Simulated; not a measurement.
# GaAs (2H polytype, cell built by hand): band edges, effective masses and transport

Wanted: the gap, valleys, effective masses and constant-relaxation-time transport of GaAs (2H polytype, cell built by hand).

Calculated with an electronic-structure code; DFT r2SCAN, scalar-relativistic, plane waves, PAW; PAW set soft_1.

Most raw output is cut from this account.

## Step 1: Set-up

Symmetry: P6_3mc, No. 186, hexagonal system. The conventional cell has a = 3.998 Å, b = 3.998 Å, c = 6.529 Å, α = 90.00°, β = 90.00°, γ = 120.00°. Ga has 4 As at 2.45 Å nearest. Nearest to As lie 4 Ga at 2.45 Å. Farther neighbours are not listed.

## Step 2: A first look on a coarse mesh

A coarse mesh with broad smearing shows cheaply whether there is a gap and how far the cell is from rest. The later settings follow from it.

File input.yaml:

```yaml
crystal:
  lattice:
    - [3.998, 0.0, 0.0]
    - [-1.999, 3.46237, 0.0]
    - [0.0, 0.0, 6.528707]
  atoms:
    - { symbol: Ga, position: [0.333333, 0.666667, 0.0] }
    - { symbol: Ga, position: [0.666667, 0.333333, 0.5] }
    - { symbol: As, position: [0.333333, 0.666667, 0.375] }
    - { symbol: As, position: [0.666667, 0.333333, 0.875] }
kpoints:
  mp_grid: { grid: [6, 6, 4] }
hamiltonian:
  xc: r2scan
  pseudopotentials: { kind: paw, paw: { folder: soft_1 } }
scf:
  occupations: { method: gaussian, width: 0.1 }
output:
  forces: true
  stress: true
  eigenvalues: true
```

Run with:

```sh
> dft run input.yaml --threads 4 --pin off --max-ram 9216MiB --backend cpu --events-out ev --progress --plain --runs-dir out
```

Run time: 8.7 s. Hardware: 4 threads of Intel Xeon Platinum 8259CL at 2.50GHz (Skylake/Cascade Lake), shared host; peak memory 0.71 GiB.

This step gave:

```
free energy                         : -17311.4771 eV
pressure                            : 0.4698 GPa
energy per atom                     : -4327.8693 eV
volume per atom                     : 22.59 Å³/atom
VBM k                               : 0, 0, 0
CBM k                               : 0, 0, 0
gap on the ground-state mesh        : 1.013 eV
direct gap on the ground-state mesh : 1.013 eV
```

The cell starts near rest (0.5 GPa), and the mesh shows a gap of 1.01 eV.

## Step 3: Relaxing the structure

Gaps and masses hang on the geometry, which is therefore relaxed at this level first.

input.yaml, the sections that differ from step 2:

```yaml
kpoints:
  mp_grid: { grid: [9, 9, 4] }
scf:
  occupations: { method: gaussian, width: 0.02 }
output:
  forces: true
  stress: true
  eigenvalues: true
  write_density: true
  write_potential: true
  elf: true
  volumetric_format: npy
relax:
  adjacent_minimum: "off"
  f_tol: 0.005
  max_steps: 80
  cell: { stress_tol: 0.05 }
# crystal, hamiltonian: as in step 2
```

Elapsed: 29 s, on 4 threads; peak memory 0.8 GiB.

The steps of the relaxation:

| step | energy less that of the first step (eV) | largest force component (eV/Å) | pressure (GPa) | volume (Å³) |
| --- | --- | --- | --- | --- |
| 1 | 0.0000 | 0.0062 | 0.46 | 90.37 |
| 2 | -0.0019 | 0.0623 | 0.02 | 90.88 |
| 3 | -0.0031 | 0.0153 | 0.03 | 90.88 |
| 4 | -0.0032 | 0.0046 | 0.01 | 90.92 |
| 5* | -0.0033 | 0.0046 | 0.01 | 90.92 |

Relaxation steps marked * repeat the geometry before them on a plane-wave basis chosen anew for their cell, so energy and pressure can jump there.

The run keeps the 12 symmetry operations that it works with, so distortions that break them were not tested.

| conventional cell, symmetrised | before | after | change |
| --- | --- | --- | --- |
| a (Å) | 3.998 | 3.993 | -0.1 % |
| b (Å) | 3.998 | 3.993 | -0.1 % |
| c (Å) | 6.529 | 6.584 | +0.8 % |
| volume (Å³/atom) | 22.59 | 22.73 | +0.6 % |

Final coordinates:

```xyz
4
Lattice="3.9931 0.0000 0.0000 -1.9966 3.4582 0.0000 0.0000 0.0000 6.5840" Properties=species:S:1:pos:R:3 pbc="T T T"
Ga    0.0000    2.3054    0.0039
Ga    1.9966    1.1527    3.2960
As    0.0000    2.3054    2.4651
As    1.9966    1.1527    5.7571
```

Numbers from this step:

| Quantity | Value |
| --- | --- |
| free energy | -17311.4989 eV |
| pressure | 0.006671 GPa |
| energy per atom | -4327.8747 eV |
| volume per atom | 22.73 Å³/atom |
| gap on the ground-state mesh | 0.9754 eV |
| direct gap on the ground-state mesh | 0.9754 eV |

Electrostatic potential energy in the ac plane at fractional y = 0.333, with atoms of Ga and As within 0.2 Å of it. With pseudopotentials it is smooth inside the atoms' cores, unlike the true potential.

Ten even steps from '0' (-8 eV) to '9' (32 eV), each cell a mean:
```
33333320011013
33333310476102
34444301798302
44444300586202
44444320021013
44444431000134
44444443222334
44444443222234
44444431121123
44444322587313
44444314999612
34444314999612
33333312688412
33333321232123
33333433211234
43334444333344
44444444444444
44444444444444
44444444444444
44444444444444
44334444444444
33333443333344
33333332000133
```
Columns run along a (4.0 Å; values clipped at the 3rd and 97th percentile), rows up along c (6.6 Å). Atoms in or near the plane, at fractional coordinates: Ga at (0.67, 0.50), As at (0.67, 0.87).

ELF in the ac plane at fractional y = 0.333, with atoms of Ga and As within 0.2 Å of it. It is the smooth field of the valence electrons, not physical close to the nuclei.

Ten even steps from '_' (0.03) to '@' (0.78), each cell a mean:
```
**==----++%%@@%%**==++##@@@@
##==--==**@@@@**--..::++%%@@
##==::--**%%%%++..____==##%%
**--..::++##%%**::....++##%%
++::__..--**####**++++######
--..____::++##%%@@@@@@%%%%**
..______..--**%%@@@@@@@@##++
..________::==++******++++--
..______..::------::------::
--::::::----::::..____::::--
++++++++++==--..______..::--
##########++--..______..::==
%%%%####%%**==::..____..--++
%%%%####%%##++--::..::::==**
############++--::::::--==**
************==--::::::::==++
==++****++--::....__....::--
--==++==--::..____________..
::------::..________________
..::::::::....__......____..
::::::::::::----======----::
==--::::--++**####**####**++
++--::--==##%%%%######%%%%##
```
Columns run along a (4.0 Å), rows up along c (6.6 Å). Atoms in or near the plane, at fractional coordinates: Ga at (0.67, 0.50), As at (0.67, 0.87).

Valence density in the ac plane at fractional y = 0.333, with atoms of Ga and As within 0.2 Å of it. It is the smooth field of the valence electrons, not physical close to the nuclei.

Ten steps, logarithmic in the rise over the least value, from '0' (0 e/Å³) to '9' (35 e/Å³), each cell a mean:
```
10000112354211
10000113687521
00000124899621
00000114788521
00000012454311
00000011222110
00000001111100
00000001111100
00000001222110
00000012465310
00000014798521
00000114799521
11111113576411
11111111233211
01111000111100
00000000000000
00000000000000
00000000000000
00000000000000
00000000000000
00000000000000
00000000111000
00000011111111
```
Columns run along a (4.0 Å), rows up along c (6.6 Å). Atoms in or near the plane, at fractional coordinates: Ga at (0.67, 0.50), As at (0.67, 0.87).

## Step 4: Tight relaxation

The runs that follow take small differences, which need a base closer to rest than an ordinary relaxation gives.

File input.yaml:

```yaml
crystal:
  lattice:
    - [3.9931383212, 0.0, 0.0]
    - [-1.9965691606, 3.458159227, 0.0]
    - [0.0, 0.0, 6.5840448342]
  atoms:
    - { symbol: Ga, position: [0.3333333333, 0.6666666667, 0.0005997267] }
    - { symbol: Ga, position: [0.6666666667, 0.3333333333, 0.5005997267] }
    - { symbol: As, position: [0.3333333333, 0.6666666667, 0.3744002733] }
    - { symbol: As, position: [0.6666666667, 0.3333333333, 0.8744002733] }
kpoints:
  mp_grid: { grid: [9, 9, 4] }
hamiltonian:
  xc: r2scan
  pseudopotentials: { kind: paw, paw: { folder: soft_1 } }
scf:
  occupations: { method: fixed }
output:
  forces: true
  stress: true
  eigenvalues: true
relax:
  adjacent_minimum: "off"
  f_tol: 0.001
  max_steps: 60
  cell: { stress_tol: 0.01 }
```

The job ended after 21 s (4 threads; peak memory 0.81 GiB; 78 s of CPU time).

Little changed from the start: no atom moved by 0.005 Å and no cell edge by 0.1 %.

Numbers from this step:

```yaml
pressure: 6.74e-5 GPa
gap_on_the_ground_state_mesh: 0.9750 eV
direct_gap_on_the_ground_state_mesh: 0.9750 eV
```

## Step 5: Band mesh and path

Transport needs the bands over the whole zone. They are solved at fixed density on 18×18×8 points, with empty bands.

File input.yaml:

```yaml
crystal:
  lattice:
    - [3.9930778238, 0.0, 0.0]
    - [-1.9965389119, 3.4581068347, 0.0]
    - [0.0, 0.0, 6.5848839987]
  atoms:
    - { symbol: Ga, position: [0.3333333333, 0.6666666667, 0.0005677032] }
    - { symbol: Ga, position: [0.6666666667, 0.3333333333, 0.5005677032] }
    - { symbol: As, position: [0.3333333333, 0.6666666667, 0.3744322968] }
    - { symbol: As, position: [0.6666666667, 0.3333333333, 0.8744322968] }
kpoints:
  mp_grid: { grid: [9, 9, 4] }
  band_path:
    path:
      - [[0.0, 0.0, 0.0], [0.5, 0.0, 0.0], [0.33333333, 0.33333333, 0.0], [0.0, 0.0, 0.0], [0.0, 0.0, 0.5], [0.5, 0.0, 0.5], [0.33333333, 0.33333333, 0.5], [0.0, 0.0, 0.5]]
      - [[0.5, 0.0, 0.5], [0.5, 0.0, 0.0]]
      - [[0.33333333, 0.33333333, 0.5], [0.33333333, 0.33333333, 0.0]]
    npoints: 8
hamiltonian:
  xc: r2scan
  pseudopotentials: { kind: paw, paw: { folder: soft_1 } }
scf:
  occupations: { method: gaussian, width: 0.01 }
  n_extra_bands: 10
output:
  eigenvalues: true
  boltztrap: { nscf_kmesh: [18, 18, 8] }
checkpoint:
  read: start.run
  write: ck
  compress: false
  write_wavefunctions: false
  write_every: 100000
```

Wall time 22 s (4 threads); peak memory 0.98 GiB; 87 s of CPU time.

Electronic bands along the path, in eV, zero at the Fermi level of the run; v1 is the highest filled band, c1 the lowest empty one:

| point | v4 | v3 | v2 | v1 | c1 | c2 | c3 | c4 |
| --- | --- | --- | --- | --- | --- | --- | --- | --- |
| Γ | -1.78 | -0.68 | -0.49 | -0.49 | 0.49 | 0.60 | 3.31 | 3.31 |
| halfway | -4.00 | -2.69 | -1.56 | -1.19 | 1.54 | 2.25 | 3.96 | 4.28 |
| M | -4.72 | -3.31 | -2.96 | -1.75 | 1.13 | 2.20 | 3.60 | 4.42 |
| halfway | -4.74 | -3.97 | -3.10 | -2.72 | 2.57 | 2.81 | 3.55 | 5.23 |
| K | -5.15 | -3.64 | -3.64 | -3.40 | 1.99 | 4.64 | 4.64 | 6.36 |
| halfway | -4.51 | -3.38 | -1.81 | -1.72 | 2.69 | 2.82 | 3.52 | 3.92 |
| Γ | -1.78 | -0.68 | -0.49 | -0.49 | 0.49 | 0.60 | 3.31 | 3.31 |
| halfway | -1.63 | -1.63 | -0.73 | -0.73 | 0.80 | 1.69 | 3.55 | 3.55 |
| A | -1.22 | -1.22 | -1.22 | -1.22 | 1.35 | 1.35 | 4.16 | 4.16 |
| halfway | -2.98 | -2.98 | -2.06 | -2.06 | 1.93 | 1.93 | 4.04 | 4.04 |
| L | -2.76 | -2.76 | -2.66 | -2.66 | 1.11 | 1.11 | 2.79 | 2.79 |
| halfway | -3.78 | -3.78 | -2.43 | -2.43 | 1.75 | 1.75 | 3.84 | 3.84 |
| H | -4.44 | -4.44 | -2.31 | -2.31 | 1.93 | 1.93 | 4.59 | 4.59 |
| halfway | -2.92 | -2.92 | -2.70 | -2.70 | 2.68 | 2.68 | 3.91 | 3.91 |
| A | -1.22 | -1.22 | -1.22 | -1.22 | 1.35 | 1.35 | 4.16 | 4.16 |
| jump to L | -2.76 | -2.76 | -2.66 | -2.66 | 1.11 | 1.11 | 2.79 | 2.79 |
| halfway | -4.05 | -3.13 | -2.50 | -2.06 | 1.18 | 1.27 | 3.52 | 4.06 |
| M | -4.72 | -3.31 | -2.96 | -1.75 | 1.13 | 2.20 | 3.60 | 4.42 |
| jump to H | -4.44 | -4.44 | -2.31 | -2.31 | 1.93 | 1.93 | 4.59 | 4.59 |
| halfway | -4.97 | -3.76 | -3.02 | -3.02 | 2.76 | 3.13 | 3.13 | 6.13 |
| K | -5.15 | -3.64 | -3.64 | -3.40 | 1.99 | 4.64 | 4.64 | 6.36 |

The path shows a direct gap of 0.97 eV (valence top at Γ, conduction bottom at Γ).

## Step 6: Locating the extrema

An extremum need not lie on a mesh point. Small steps around each candidate give slope and curvature, and a Newton step moves towards the true extremum.

input.yaml, the sections that differ from step 5:

```yaml
kpoints:
  mp_grid: { grid: [9, 9, 4] }
output:
  eigenvalues: true
  eigenstates:
    kpoints:
      - [0.0, -0.5, 0.375]
      - [0.032075015, -0.516037507, 0.375]
      - [0.0, -0.472222222, 0.375]
      - [0.0, -0.5, 0.427894099]
      - [0.022680461, -0.491698375, 0.375]
      - [0.022680461, -0.530982085, 0.375]
      - [0.022680461, -0.51134023, 0.412401776]
      - [0.022680461, -0.51134023, 0.337598224]
      - [0.0, -0.480358145, 0.412401776]
      - [0.0, -0.480358145, 0.337598224]
      - [-0.032075015, -0.483962493, 0.375]
      - [0.0, -0.527777778, 0.375]
      - [0.0, -0.5, 0.322105901]
      - [-0.022680461, -0.508301625, 0.375]
      - [-0.022680461, -0.469017915, 0.375]
      - [-0.022680461, -0.48865977, 0.337598224]
      - [-0.022680461, -0.48865977, 0.412401776]
      - [0.0, -0.519641855, 0.337598224]
      - [0.0, -0.519641855, 0.412401776]
# crystal, hamiltonian, scf, checkpoint: as in step 5
```

Elapsed: 6 s, on 4 threads; peak memory 0.77 GiB.

## Step 7: Curvature at the band edges

The curvature is taken from levels at small steps around each extremum, in 13 directions and at two step lengths.

input.yaml, the sections that differ from step 6:

```yaml
output:
  eigenvalues: true
  eigenstates:
    kpoints:
      - [0.0, 0.0, 0.0]
      - [0.005084145, -0.002542072, 0.0]
      - [0.0, 0.004402998, 0.0]
      - [0.0, 0.0, 0.008384135]
      - [0.003595033, 0.001315873, 0.0]
      - [0.003595033, -0.004910907, 0.0]
      - [0.003595033, -0.001797517, 0.005928479]
      - [0.003595033, -0.001797517, -0.005928479]
      [... 204 more points cut here ...]
# crystal, kpoints, hamiltonian, scf, checkpoint: as in step 6
```

Elapsed: 22 s, on 4 threads; peak memory 1 GiB.

This step gave:

- gap: 0.975 eV
- least direct gap at the extrema: 0.975 eV

Principal masses from central differences at 0.008 and 0.03 1/Å; none where several bands meet, where no mass tensor could be fitted or where the gap at the point is too small for a parabola. Band extrema:

| band | point | k1 | k2 | k3 | valleys in the zone | degeneracy | E - E_VBM (eV) | direct gap there (eV) | m1 (m_e) | m2 (m_e) | m3 (m_e) | DOS mass of one valley (m_e) | conductivity mass (m_e) | non-parabolicity (1/eV) |
| --- | --- | --- | --- | --- | --- | --- | --- | --- | --- | --- | --- | --- | --- | --- |
| conduction | Γ | 0 | 0 | 0 | 1 | 1 | 0.975 | 0.975 | 0.0493 | 0.0582 | 0.0582 | 0.055 | 0.0549 | 1 |
| conduction | (0,-0.5,0.38) | 0 | -0.5 | 0.3777 | 6 | 1 | 1.373 | 3.245 | 0.183 | 0.199 | 5.47 | 0.584 | 0.281 | - |
| conduction | M | 0 | -0.5 | 0 | 3 | 1 | 1.617 | 2.883 | 0.122 | 1.29 | 1.53 | 0.623 | 0.312 | - |
| valence | Γ | 0 | 0 | 0 | 1 | 2 | 0 | 0.975 | - | - | - | - | - | - |

Cartesian directions of the cell. Directional masses, by row:

| band | point | branch from the edge | offset from the edge (eV) | m along 100 (m_e) | m along 010 (m_e) | m along 001 (m_e) | m along 110 (m_e) | m along 101 (m_e) | m along 011 (m_e) | m along 111 (m_e) |
| --- | --- | --- | --- | --- | --- | --- | --- | --- | --- | --- |
| conduction | Γ | 1 | 0 | 0.0582 | 0.0582 | 0.0494 | 0.0582 | 0.0534 | 0.0534 | 0.0549 |
| conduction | Γ | 2 | 0.1137 | 0.103 | 0.103 | 1.07 | 0.103 | 0.188 | 0.188 | 0.147 |
| conduction | (0,-0.5,0.38) | 1 | 0 | 0.199 | 5.32 | 0.183 | 0.384 | 0.19 | 0.354 | 0.281 |
| conduction | M | 1 | 0 | 0.122 | 1.53 | 1.29 | 0.226 | 0.223 | 1.41 | 0.312 |
| valence | Γ | 1 | 0 | 0.83 | 0.838 | 0.799 | 0.834 | 0.815 | 0.817 | 0.822 |
| valence | Γ | 2 | 0 | 0.0526 | 0.0526 | 0.799 | 0.0526 | 0.0996 | 0.0996 | 0.0768 |

The refined gap is 0.975 eV, within a few meV of the value on the ground-state mesh.

(Continued in part 2 of 2.)

[Launcher and loader lines and one remark on files are left out of these logs.]

[Logs are printed without paths, hosts, clocks, repeated set-up lines and the standing remarks that a program may print on its own settings, such as how far it seeks lower states.]

[Hosts, paths, dates, database ids (printed as entryN), source tags and the programs' standing remarks are cut or masked in the printed files.]
